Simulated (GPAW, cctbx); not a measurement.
## CdAu: what bonding does to one electron reflection, worked out

CdAu, Pm-3m (no. 221), a = 3.3870 Å, b = 3.3870 Å, c = 3.3870 Å, α = 90.00°, β = 90.00°, γ = 90.00°.

| atom | mult. | x | y | z |
| --- | --- | --- | --- | --- |
| Au1 | 1 | 1/2 | 1/2 | 1/2 |
| Cd1 | 1 | 0 | 0 | 0 |

The structure was built from the caesium chloride structure type, with a starting volume within about 10 % of a database entry's, and then relaxed; it need not be the stable form.

A DFT run (GPAW, PBE, 450 eV, 7×7×7 k-points, Fermi–Dirac width 0.1 eV) gives the static X-ray structure factor of 111 as 26.983 e for the conventional cell; superposed free atoms give 27.104 e. **Problem.** Find the Fourier component V of the crystal potential and the two-beam extinction distance at 300 kV in both cases.

## 1. Geometry

The cell volume is Ω = 38.85 Å³ and d(111) = 1.9555 Å, so g = 1/d = 0.5114 Å⁻¹.

## 2. The nuclei

Electrons feel nuclei as well as electrons, so the nuclear charges are summed with the same phases.

Phase sums Σ exp(2πi h·x), turned so that the total is real and positive: Au +1.000, Cd -1.000. Then F_Z = 79 × (+1.000) + 48 × (-1.000) = 31.00 e. The electron term has the same sign for this reflection.

## 3. Mott–Bethe

Poisson's equation, term by term, gives V = (e/4πε₀)(F_Z − F)/(πΩg²), with e/4πε₀ = 14.3996 V Å.

The prefactor is 14.3996 × 1.9555²/(π × 38.85) = 0.45111 V per electron. Free atoms: (31.00 − 27.104) × 0.45111 = 1.758 V. Crystal: (31.00 − 26.983) × 0.45111 = 1.812 V. F changes by -0.45 % and V by +3.1 %: the same 0.12 e is measured against F_Z − F = 3.9 e in place of F = 27.1 e.

## 4. Extinction distance

In the two-beam case ξ = 1/(λU) with U = 2γm₀eV/h², that is ξ = 150.41 V Å²/(γλV).

At 300 kV, λ = 0.01969 Å and γ = 1.5871. Free atoms: ξ = 2739 Å. Crystal: ξ = 2656 Å. The thickness fringes go as sin²(πt/ξ), so the two patterns slip by a quarter of a period when t|1/ξ₁ − 1/ξ₀| = 1/4, at t ≈ 2205 nm, thicker than usual samples. Thermal motion, absorption and many-beam coupling, left out here, change a real pattern.

## 5. Answer

V(111) is 1.81 V against 1.76 V, and ξ is 2656 against 2739 Å. Limits: static atoms, two beams.

Measured cost of the runs behind these results (CdAu), on shared hosts:

| program | run | level | atoms | k-mesh | cutoff | hardware | wall time |
| --- | --- | --- | --- | --- | --- | --- | --- |
| GPAW | relaxation | PBE | 2 | 6×6×6 | 570 eV | 4 MPI ranks of Arm Neoverse V2 | 4.2 s |
| GPAW | SCF and density | PBE | 2 | 7×7×7 | 450 eV | 4 MPI ranks of Arm Neoverse V2 | 4.7 s |
| cctbx | structure factors | – | – | – | – | 1 thread of Arm Neoverse V2 | 0.23 s |

Each time is that of one step. Some steps read the files of earlier runs, which need not all be listed here.
